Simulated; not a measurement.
# The 3-layer 2H-WSSe (2H stacking) under a gate, part 2 of 3

Aim: charge, voltage and capacitance of the 3-layer 2H-WSSe (2H stacking) in a field-effect set-up.

Plane-wave DFT, PBE-D3(BJ), built-in PAW.

So far. Step 2 (Relaxation): The lattice constant a goes from 3.250 to 3.217 Å.

## Step 3: Gated layer, added electrons 0, start network

The slab is cut off from its images along the normal. A charged sheet stands for each gate, the layer takes the opposite charge, and a barrier ahead of the sheet keeps electrons from leaking to it. The uncharged case sets the zero; a dense mesh is needed because few carriers fill a small part of the zone.

The cell differs from the one that the last finished run ended in (c 64.814 → 62.639 Å).

File input.yaml:

```yaml
crystal:
  lattice:
    - [3.2169687035, 0.0, 0.0]
    - [-1.6084843518, 2.7859766204, 0.0]
    - [0.0, 0.0, 62.6390496756]
  atoms:
    - { symbol: Se, position: [0.3333333333, 0.6666666667, 0.37436711] }
    - { symbol: W, position: [0.0, 0.0, 0.4018147783] }
    - { symbol: S, position: [0.3333333333, 0.6666666667, 0.4264337104] }
    - { symbol: Se, position: [0.0, 0.0, 0.4739930227] }
    - { symbol: W, position: [0.3333333333, 0.6666666667, 0.5014118] }
    - { symbol: S, position: [0.0, 0.0, 0.5260207158] }
    - { symbol: Se, position: [0.3333333333, 0.6666666667, 0.5735537204] }
    - { symbol: W, position: [0.0, 0.0, 0.6009872082] }
    - { symbol: S, position: [0.3333333333, 0.6666666667, 0.62563289] }
  periodic: [true, true, false]
  symmetry: { detect: true }
kpoints:
  mp_grid: { grid: [36, 36, 1] }
  band_path:
    path: [[0, 0, 0], [0.5, 0, 0], [0.33333333, 0.33333333, 0], [0, 0, 0]]
    npoints: 16
hamiltonian:
  xc: pbe
  dispersion: d3bj
scf:
  occupations: { method: fermi_dirac, width: 0.05 }
  convergence: { dr2_threshold: 1.0e-10 }
output:
  forces: true
  eigenvalues: true
  dos: { projected: true, e_range: [-3, 3], de: 0.01 }
  write_potential: true
  write_density: true
  volumetric_format: npy
  elf: true
external_charges:
  - { charge: 0, barrier: 10, axis: 3, height: 42.689, sigma: 0.25 }
```

Launch:

```bash
$ dft run input.yaml --threads 4 --pin off --max-ram 12288MiB --backend cpu --events-out ev --progress --plain --runs-dir out
```

Numbers of over 12 decimals in the logs are rounded to 6 here.

What it wrote:

```text
[...]
Crystal: 9 atoms, lattice volume = 561.396 Å³
Basis set: ecut = 420 eV, 11177 PW (Γ), exchange–correlation on 48×48×864 points (8 copies of the dense FFT grid, shifted against one another)
Bands: 65, of which v1, the nominal top of the filled ones, is band 54 counted from 1 (53 counted from 0)
Symmetry: 6 space group operations
[...]
k-points: 127 of 1296 (time reversal used)
[...]
SCF iter   1: F=—  HF=-50277.564026 eV  |F-HF|=—  |Δ(HF+E_count)|=         —  Δρ=3.00e-3  dr2=1.56e-1  ethr=1.77e-3  ⟨swp⟩=13.5  Hψ=52488  notcnv=0  defer=29
[...]
SCF iter  16: F=-50277.573851 eV  HF=-50277.573851 eV  |F-HF|=6.84e-10  |Δ(HF+E_count)|=  4.44e-10  Δρ=5.41e-8  dr2=6.33e-11  ethr=1.00e-12  ⟨swp⟩=10.0  Hψ=54806  notcnv=0
SCF 1 converged in 16 iterations: F = -50277.573851 eV  dr2 = 6.33e-11
[...]
NSCF: frozen V_eff on 49 k-points
[...]
SCF converged after 16 iterations
Free energy (F): -50277.573851 eV
[...]
Internal energy: -50277.573309 eV  (E = F + TS)
E sigma→0 (E₀):  -50277.573580 eV
Entropy (-TS):   -0.000542 eV (-0.060 meV/atom)
Fermi energy:    -4.499009 eV
[...]
--- Forces (eV/Å), atoms and charges each counted from 1 ---
  atom   1  Se    -0.00000000     0.00000000     0.00238309
  atom   2  W      0.00000000     0.00000000     0.00029523
  atom   3  S      0.00000000    -0.00000000    -0.00181137
  atom   4  Se     0.00000000     0.00000000     0.00221213
  atom   5  W     -0.00000000     0.00000000     0.00013429
  atom   6  S     -0.00000000     0.00000000    -0.00289724
  atom   7  Se    -0.00000000     0.00000000     0.00214937
  atom   8  W      0.00000000     0.00000000    -0.00191980
  atom   9  S      0.00000000     0.00000000    -0.00478824
  external charge   1     0.00000000     0.00000000     0.00423967
  max |Σ_I F_I| component, the external charges' with the atoms': 2.86e-6 eV/Å
--- Band table (eV; the first three rows and the last of 127) ---
  k-point 0: bands = [... 50 lower, -5.9617, -5.7742, -5.2347, -4.6553, -3.0587, -3.0587, -2.7937, -2.7937, ... 7 higher]
  k-point 1: bands = [... 50 lower, -5.9807, -5.7592, -5.2408, -4.6704, -3.0713, -3.0432, -2.8493, -2.8010, ... 7 higher]
  k-point 2: bands = [... 50 lower, -6.0352, -5.7438, -5.2610, -4.7157, -3.1077, -3.0127, -2.9912, -2.8081, ... 7 higher]
  k-point 126: bands = [... 50 lower, -7.1228, -6.0298, -5.4202, -4.7655, -4.1872, -3.5671, -3.1385, -2.9209, ... 7 higher]
```

Wall time 5.8 min (4 threads of Arm Neoverse V1, shared host); peak memory 3.2 GiB; 23 min of CPU time.

Reading the cycles: dr2 is the Hartree energy of the density residual (eV), the measure of convergence; HF is the Harris–Foulkes estimate of the energy, which meets the free energy F at convergence.

Numbers from this step:

- energy at zero smearing: -50277.5736 eV
- gap along the path: 0.3829 eV
- smallest direct gap along the path: 0.5783 eV
- gap, the smaller of path and mesh: 0.3829 eV
- potential beyond the upper barrier and gate, less the barrier, from the Fermi level: 5.486 eV

Running mean over a fixed 2.8 Å (it still follows the layers) of the planar mean; beyond a gate it holds the 10 eV model barrier. The electron's electrostatic potential energy less the Fermi level by z:

| z (Å) | electron's electrostatic potential energy less the Fermi level (eV) |
| --- | --- |
| 6 | 3.51 |
| 8 | 3.51 |
| 10 | 3.51 |
| 12 | 3.51 |
| 14 | 3.51 |
| 16 | 3.51 |
| 18 | 3.51 |
| 20 | 3.49 |
| 22 | 0.202 |
| 24 | -9.86 |
| 26 | -10.9 |
| 28 | -2.11 |
| 30 | -7.83 |
| 32 | -11.0 |
| 34 | -1.81 |
| 36 | -5.33 |
| 38 | -10.3 |
| 40 | -0.659 |
| 42 | 8.27 |
| 44 | 14.7 |
| 46 | 15.5 |
| 48 | 15.5 |
| 50 | 15.5 |
| 52 | 15.5 |
| 54 | 15.5 |
| 56 | 15.5 |
| 58 | 15.5 |

The density of states has structure finer than the step of the table below, so its rows give means over 0.2 eV, whole bins alone (the curve runs from -3 to 2.22 eV). Peaks (eV: height): -2.74: 10.7, -2.32: 10.7, -2.23: 12.3, -2.17: 11.6, 1.60: 10.9, 1.69: 11.6, 1.92: 11.2.

The density of states by energy, zero at the Fermi level of the run, which the smearing sets inside the gap; means over each step:

energy (eV), density of states (states/eV a cell) and a bar:
```
     -2.8        8.0 ##########################
     -2.6        6.1 ####################
     -2.4        7.7 #########################
     -2.2        8.5 ############################
     -2.0        6.1 ####################
     -1.8        5.3 #################
     -1.6        6.5 #####################
     -1.4        3.5 ###########
     -1.2        2.9 ##########
     -1.0        4.2 ##############
     -0.8        2.9 #########
     -0.6        1.5 #####
     -0.4        1.0 ###
     -0.2        0.3 #
      0.0        0.0 
      0.2        0.5 ##
      0.4        2.2 #######
      0.6        2.9 #########
      0.8        2.1 #######
      1.0        5.4 ##################
      1.2        6.9 ######################
      1.4        5.8 ###################
      1.6        8.2 ###########################
      1.8        8.3 ###########################
      2.0        9.3 ##############################
```

Projected DOS per atom over height of the atomic layer and energy from the Fermi level. Layers: Se W S Se W S Se W S from below.

Values in states/eV, 22 rows by 9 columns, each cell a mean:
```
0.35 1.04 0.47 0.48 2.40 0.66 0.34 1.34 0.27
0.36 1.24 0.45 0.79 2.82 0.66 0.37 1.19 0.19
0.54 2.03 0.49 0.70 2.55 0.57 0.35 0.93 0.16
0.48 2.41 0.79 0.25 1.15 0.22 0.09 0.20 0.04
0.82 3.07 0.66 0.48 1.38 0.23 0.04 0.10 0.01
0.55 1.81 0.30 0.22 0.61 0.11 0.03 0.06 0.01
0.49 1.48 0.22 0.03 0.09 0.01 0.00 0.00 0.00
0.56 1.37 0.25 0.06 0.12 0.02 0.00 0.00 0.00
0.16 0.35 0.08 0.02 0.05 0.01 0.00 0.00 0.00
0.00 0.00 0.00 0.00 0.00 0.00 0.00 0.00 0.00
0.00 0.00 0.00 0.00 0.04 0.03 0.07 0.33 0.07
0.00 0.00 0.00 0.00 0.02 0.02 0.13 0.82 0.18
0.00 0.01 0.01 0.02 0.14 0.06 0.29 1.37 0.47
0.00 0.01 0.00 0.05 0.45 0.14 0.56 1.92 0.79
0.01 0.12 0.09 0.18 0.84 0.25 0.40 0.70 0.43
0.02 0.16 0.09 0.44 1.51 0.50 0.51 0.51 0.34
0.08 0.60 0.16 0.45 1.57 0.62 1.12 0.84 0.52
0.22 1.07 0.31 0.33 0.61 0.32 1.20 0.88 0.82
0.50 1.96 0.66 0.87 0.75 0.45 1.20 0.73 0.97
0.34 0.91 0.40 1.15 0.87 0.54 1.49 0.66 1.19
0.53 0.70 0.33 1.22 0.94 0.83 0.55 0.75 0.75
1.05 0.73 0.53 1.16 0.67 0.96 0.42 0.82 0.68
```
Columns: height of the atomic layer (Å) from 23.4 to 39.2 (not evenly spaced); rows upwards: energy from the Fermi level (eV) from -2.98 to 2.22.

Electronic bands along the path, in eV, zero at the Fermi level of the run, which the smearing sets inside the gap:

| point | band 51 | band 52 | band 53 | band 54 | band 55 | band 56 | band 57 | band 58 |
| --- | --- | --- | --- | --- | --- | --- | --- | --- |
| Γ | -1.46 | -1.28 | -0.74 | -0.16 | 1.44 | 1.44 | 1.71 | 1.71 |
| halfway | -1.99 | -1.80 | -1.68 | -1.10 | 0.52 | 1.02 | 1.20 | 1.63 |
| M | -1.87 | -1.86 | -1.21 | -1.19 | 1.24 | 1.50 | 1.86 | 2.15 |
| halfway | -2.45 | -1.89 | -1.27 | -0.62 | 0.92 | 1.52 | 1.81 | 1.95 |
| K | -2.62 | -1.53 | -0.92 | -0.27 | 0.31 | 0.93 | 1.36 | 1.58 |
| halfway | -2.23 | -1.69 | -1.62 | -0.97 | 0.23 | 0.87 | 1.11 | 1.43 |
| Γ | -1.46 | -1.28 | -0.74 | -0.16 | 1.44 | 1.44 | 1.71 | 1.71 |

ELF in the ca plane at fractional y = 0.667, with atoms of Se and S and W within 0.2 Å of it. It is the smooth field of the valence electrons, not physical close to the nuclei.

Ten even steps from '0' (0.00) to '9' (0.93), each cell a mean:
```
00000000000000000123332133223321004777764323
00000000000000000112332133212211014777764333
00000000000000013567765222257775202566653222
00000000000000257888777422588899610234433665
00000000000001479995357522673279920012226536
00000000000002479985246522673179930012236526
00000000000001368997677522587789710134424676
00000000000000024677776322367876202466642332
```
Columns run along c (16.0 Å, from fractional 0.26 to 0.52 of the cell), rows up along a (3.2 Å). Atoms in or near the plane, at fractional coordinates: Se at (0.37, 0.33), S at (0.43, 0.33), W at (0.50, 0.33).

Valence density in the ca plane at fractional y = 0.667, with atoms of Se and S and W within 0.2 Å of it. It is the smooth field of the valence electrons, not physical close to the nuclei.

Values in e/Å³, 5 rows by 16 columns, each cell a mean:
```
 0  0  0  0  0  0  0  1  0  0  0  0  0  0  0  0
 0  0  0  0  0  0  0  0  0  0  0  0  0  1  0  0
 0  0  0  0  0  7  2  0  1  1  0  0  1  4  1  0
 0  0  0  0  0 14  3  0  1  1  0  0  1  5  2  0
 0  0  0  0  0  1  1  0  1  0  0  0  0  1  1  0
```
Columns run along c (16.0 Å, from fractional 0.29 to 0.54 of the cell), rows up along a (3.2 Å). Atoms in or near the plane, at fractional coordinates: Se at (0.37, 0.33), S at (0.43, 0.33), W at (0.50, 0.33).

Electrostatic potential energy in the ca plane at fractional y = 0.667, with atoms of Se and S and W within 0.2 Å of it. With pseudopotentials it is smooth inside the atoms' cores, unlike the true potential.

Ten even steps from '0' (-48 eV) to '9' (-1 eV), each cell a mean:
```
99999999999999999999998755689999999876788888
99999999999999999999998755689999999876788888
99999999999999999987778777788889999988887667
99999999999999999865556888863247999999874101
99999999999999999756765888831215999999861000
99999999999999999756764788831215999999860000
99999999999999999855546888862137999999873001
99999999999999999987678877787789999988887556
```
Columns run along c (16.0 Å, from fractional 0.26 to 0.52 of the cell; values clipped at the 3rd and 97th percentile), rows up along a (3.2 Å). Atoms in or near the plane, at fractional coordinates: Se at (0.37, 0.33), S at (0.43, 0.33), W at (0.50, 0.33).

The gap, the smaller of path and mesh, is 0.383 eV.

## Step 4: Gated layer, added electrons 1×10¹³ per cm², start atoms

input.yaml: that of step 3 with these lines changed.

```diff
@@ -17,7 +17,5 @@
   symmetry: { detect: true }
+total_charge: -0.008962
 kpoints:
   mp_grid: { grid: [36, 36, 1] }
-  band_path:
-    path: [[0, 0, 0], [0.5, 0, 0], [0.33333333, 0.33333333, 0], [0, 0, 0]]
-    npoints: 16
 hamiltonian:
@@ -31,3 +29,2 @@
   eigenvalues: true
-  dos: { projected: true, e_range: [-3, 3], de: 0.01 }
   write_potential: true
@@ -35,4 +32,4 @@
   volumetric_format: npy
-  elf: true
 external_charges:
   - { charge: 0, barrier: 10, axis: 3, height: 42.689, sigma: 0.25 }
+  - { charge: 0.008962, axis: 3, height: 44.189, sigma: 0.5 }
```

What it wrote:

```text
[...]
Crystal: 9 atoms, lattice volume = 561.396 Å³
Basis set: ecut = 420 eV, 11177 PW (Γ), exchange–correlation on 48×48×864 points (8 copies of the dense FFT grid, shifted against one another)
Bands: 65, of which v1, the nominal top of the filled ones, is band 54 counted from 1 (53 counted from 0)
Symmetry: 6 space group operations
[...]
k-points: 127 of 1296 (time reversal used)
[...]
SCF iter   1: F=—  HF=-50278.617033 eV  |F-HF|=—  |Δ(HF+E_count)|=         —  Δρ=2.20e-2  dr2=4.27e0  ethr=3.10e-3  ⟨swp⟩=14.8  Hψ=53084  notcnv=0
[...]
SCF iter  24: F=-50277.618324 eV  HF=-50277.618324 eV  |F-HF|=2.21e-9  |Δ(HF+E_count)|=  3.64e-10  Δρ=5.41e-8  dr2=2.02e-11  ethr=1.00e-12  ⟨swp⟩=27.0  Hψ=74788  notcnv=0
SCF 1 converged in 24 iterations: F = -50277.618324 eV  dr2 = 2.02e-11
[...]
SCF converged after 24 iterations
Free energy (F): -50277.618324 eV
[...]
Internal energy: -50277.616426 eV  (E = F + TS)
E sigma→0 (E₀):  -50277.617375 eV
Entropy (-TS):   -0.001898 eV (-0.211 meV/atom)
Fermi energy:    -3.910771 eV
[...]
--- Forces (eV/Å), atoms and charges each counted from 1 ---
  atom   1  Se    -0.00000000     0.00000000    -0.00967611
  atom   2  W      0.00000000     0.00000000     0.01291749
  atom   3  S      0.00000000    -0.00000000    -0.00193733
  atom   4  Se     0.00000000     0.00000000    -0.00625422
  atom   5  W     -0.00000000     0.00000000     0.01390099
  atom   6  S     -0.00000000     0.00000000    -0.00910591
  atom   7  Se    -0.00000000     0.00000000    -0.00541463
  atom   8  W      0.00000000     0.00000000     0.00940121
  atom   9  S      0.00000000    -0.00000000    -0.00776700
  external charge   1     0.00000000     0.00000000     0.00474502
  external charge   2     0.00000000     0.00000000    -0.00081056
  max |Σ_I F_I| component, the external charges' with the atoms': 1.06e-6 eV/Å
--- Band table (eV; the first three rows and the last of 127) ---
  k-point 0: bands = [... 50 lower, -5.7266, -5.3676, -4.8985, -4.3840, -2.5759, -2.5759, -2.3052, -2.3052, ... 7 higher]
  k-point 1: bands = [... 50 lower, -5.7427, -5.3589, -4.9064, -4.4004, -2.5884, -2.5607, -2.3607, -2.3122, ... 7 higher]
  k-point 2: bands = [... 50 lower, -5.7812, -5.3483, -4.9314, -4.4496, -2.6241, -2.5311, -2.5033, -2.3186, ... 7 higher]
  k-point 126: bands = [... 50 lower, -6.8886, -5.5433, -5.0458, -4.5285, -3.6991, -3.1939, -2.6872, -2.6824, ... 7 higher]
```

Run time: 6.1 min. Hardware: 4 threads; peak memory 3.1 GiB.

Numbers from this step:

- energy at zero smearing: -50277.6174 eV
- potential beyond the upper barrier and gate, less the barrier, from the Fermi level: 4.402 eV

Against the uncharged case this takes +1.08 V.

## Step 5: Gated layer, added electrons -1×10¹³ per cm², start atoms

input.yaml: that of step 4 with these lines changed.

```diff
@@ -17,3 +17,3 @@
   symmetry: { detect: true }
-total_charge: -0.008962
+total_charge: 0.008962
 kpoints:
@@ -34,2 +34,2 @@
   - { charge: 0, barrier: 10, axis: 3, height: 42.689, sigma: 0.25 }
-  - { charge: 0.008962, axis: 3, height: 44.189, sigma: 0.5 }
+  - { charge: -0.008962, axis: 3, height: 44.189, sigma: 0.5 }
```

What it wrote:

```text
[...]
Crystal: 9 atoms, lattice volume = 561.396 Å³
Basis set: ecut = 420 eV, 11177 PW (Γ), exchange–correlation on 48×48×864 points (8 copies of the dense FFT grid, shifted against one another)
Bands: 65, of which v1, the nominal top of the filled ones, is band 54 counted from 1 (53 counted from 0)
Symmetry: 6 space group operations
[...]
k-points: 127 of 1296 (time reversal used)
[...]
--- Band table (eV; the first three rows and the last of 127) ---
  k-point 0: bands = [... 50 lower, -6.3013, -6.1473, -5.5930, -4.9980, -3.4455, -3.4455, -3.1810, -3.1810, ... 7 higher]
  k-point 1: bands = [... 50 lower, -6.3204, -6.1296, -5.5988, -5.0127, -3.4581, -3.4300, -3.2366, -3.1884, ... 7 higher]
  k-point 2: bands = [... 50 lower, -6.3750, -6.1127, -5.6183, -5.0568, -3.4946, -3.3994, -3.3785, -3.1955, ... 7 higher]
  k-point 126: bands = [... 50 lower, -7.4545, -6.4170, -5.7968, -5.1048, -4.5744, -3.9441, -3.5228, -3.2610, ... 7 higher]
[key lines of the parts left out:]
SCF converged after 26 iterations
Free energy (F): -50277.520920 eV
Fermi energy:    -4.964148 eV
```

Elapsed: 6.4 min, on 4 threads; peak memory 3.2 GiB; 26 min of CPU time.

Against the uncharged case this takes -0.85 V.

## Step 6: Gated layer, added electrons 3×10¹³ per cm², start atoms

input.yaml: that of step 5 with these lines changed.

```diff
@@ -17,3 +17,3 @@
   symmetry: { detect: true }
-total_charge: 0.008962
+total_charge: -0.026887
 kpoints:
@@ -34,2 +34,2 @@
   - { charge: 0, barrier: 10, axis: 3, height: 42.689, sigma: 0.25 }
-  - { charge: -0.008962, axis: 3, height: 44.189, sigma: 0.5 }
+  - { charge: 0.026887, axis: 3, height: 44.189, sigma: 0.5 }
```

What it wrote:

```text
[...]
Crystal: 9 atoms, lattice volume = 561.396 Å³
Basis set: ecut = 420 eV, 11177 PW (Γ), exchange–correlation on 48×48×864 points (8 copies of the dense FFT grid, shifted against one another)
Bands: 65, of which v1, the nominal top of the filled ones, is band 54 counted from 1 (53 counted from 0)
Symmetry: 6 space group operations
[...]
k-points: 127 of 1296 (time reversal used)
[...]
--- Band table (eV; the first three rows and the last of 127) ---
  k-point 0: bands = [... 50 lower, -5.2518, -4.6151, -4.1898, -3.7760, -1.6192, -1.6192, -1.3404, -1.3404, ... 7 higher]
  k-point 1: bands = [... 50 lower, -5.2567, -4.6088, -4.1994, -3.7948, -1.6314, -1.6047, -1.3947, -1.3462, ... 7 higher]
  k-point 2: bands = [... 50 lower, -5.2693, -4.5969, -4.2308, -3.8518, -1.6659, -1.5771, -1.5374, -1.3649, ... 7 higher]
  k-point 126: bands = [... 50 lower, -6.4069, -4.5825, -4.2825, -4.0437, -2.7330, -2.4280, -2.2158, -1.7996, ... 7 higher]
[key lines of the parts left out:]
SCF converged after 19 iterations
Free energy (F): -50277.681201 eV
Fermi energy:    -2.931431 eV
```

Wall time 5.3 min (4 threads); peak memory 3.1 GiB.

Against the uncharged case this takes +3.04 V.

## Step 7: Gated layer, added electrons -3×10¹³ per cm², start atoms

input.yaml: that of step 6 with these lines changed.

```diff
@@ -17,3 +17,3 @@
   symmetry: { detect: true }
-total_charge: -0.026887
+total_charge: 0.026887
 kpoints:
@@ -34,2 +34,2 @@
   - { charge: 0, barrier: 10, axis: 3, height: 42.689, sigma: 0.25 }
-  - { charge: 0.026887, axis: 3, height: 44.189, sigma: 0.5 }
+  - { charge: -0.026887, axis: 3, height: 44.189, sigma: 0.5 }
```

What it wrote:

```text
[...]
Crystal: 9 atoms, lattice volume = 561.396 Å³
Basis set: ecut = 420 eV, 11177 PW (Γ), exchange–correlation on 48×48×864 points (8 copies of the dense FFT grid, shifted against one another)
Bands: 65, of which v1, the nominal top of the filled ones, is band 54 counted from 1 (53 counted from 0)
Symmetry: 6 space group operations
[...]
k-points: 127 of 1296 (time reversal used)
[...]
--- Band table (eV; the first three rows and the last of 127) ---
  k-point 0: bands = [... 50 lower, -7.0115, -6.8844, -6.3159, -5.7032, -4.1957, -4.1957, -3.9312, -3.9312, ... 7 higher]
  k-point 1: bands = [... 50 lower, -7.0307, -6.8638, -6.3214, -5.7175, -4.2083, -4.1801, -3.9868, -3.9386, ... 7 higher]
  k-point 2: bands = [... 50 lower, -7.0856, -6.8462, -6.3404, -5.7600, -4.2448, -4.1495, -4.1287, -3.9457, ... 7 higher]
  k-point 126: bands = [... 50 lower, -8.1460, -7.1672, -6.5458, -5.8139, -5.3247, -4.6939, -4.2722, -3.9728, ... 7 higher]
[key lines of the parts left out:]
SCF converged after 24 iterations
Free energy (F): -50277.395347 eV
Fermi energy:    -5.739787 eV
```

Run time: 5.9 min. Hardware: 4 threads; peak memory 3.2 GiB; 24 min of CPU time.

Against the uncharged case this takes -2.38 V.

(Continued in part 3 of 3.)

[Logs are printed without paths, hosts, clocks, repeated set-up lines and the standing remarks that a program may print on its own settings, such as how far it seeks lower states.]

[Hosts, paths, dates, database ids (printed as entryN), source tags and the programs' standing remarks are cut or masked in the printed files.]

[Maps of the electrostatic potential energy from the program leave out the sawtooth potential of an applied field or a dipole correction, so their vacuum need not be flat; planar profiles and work functions include it.]
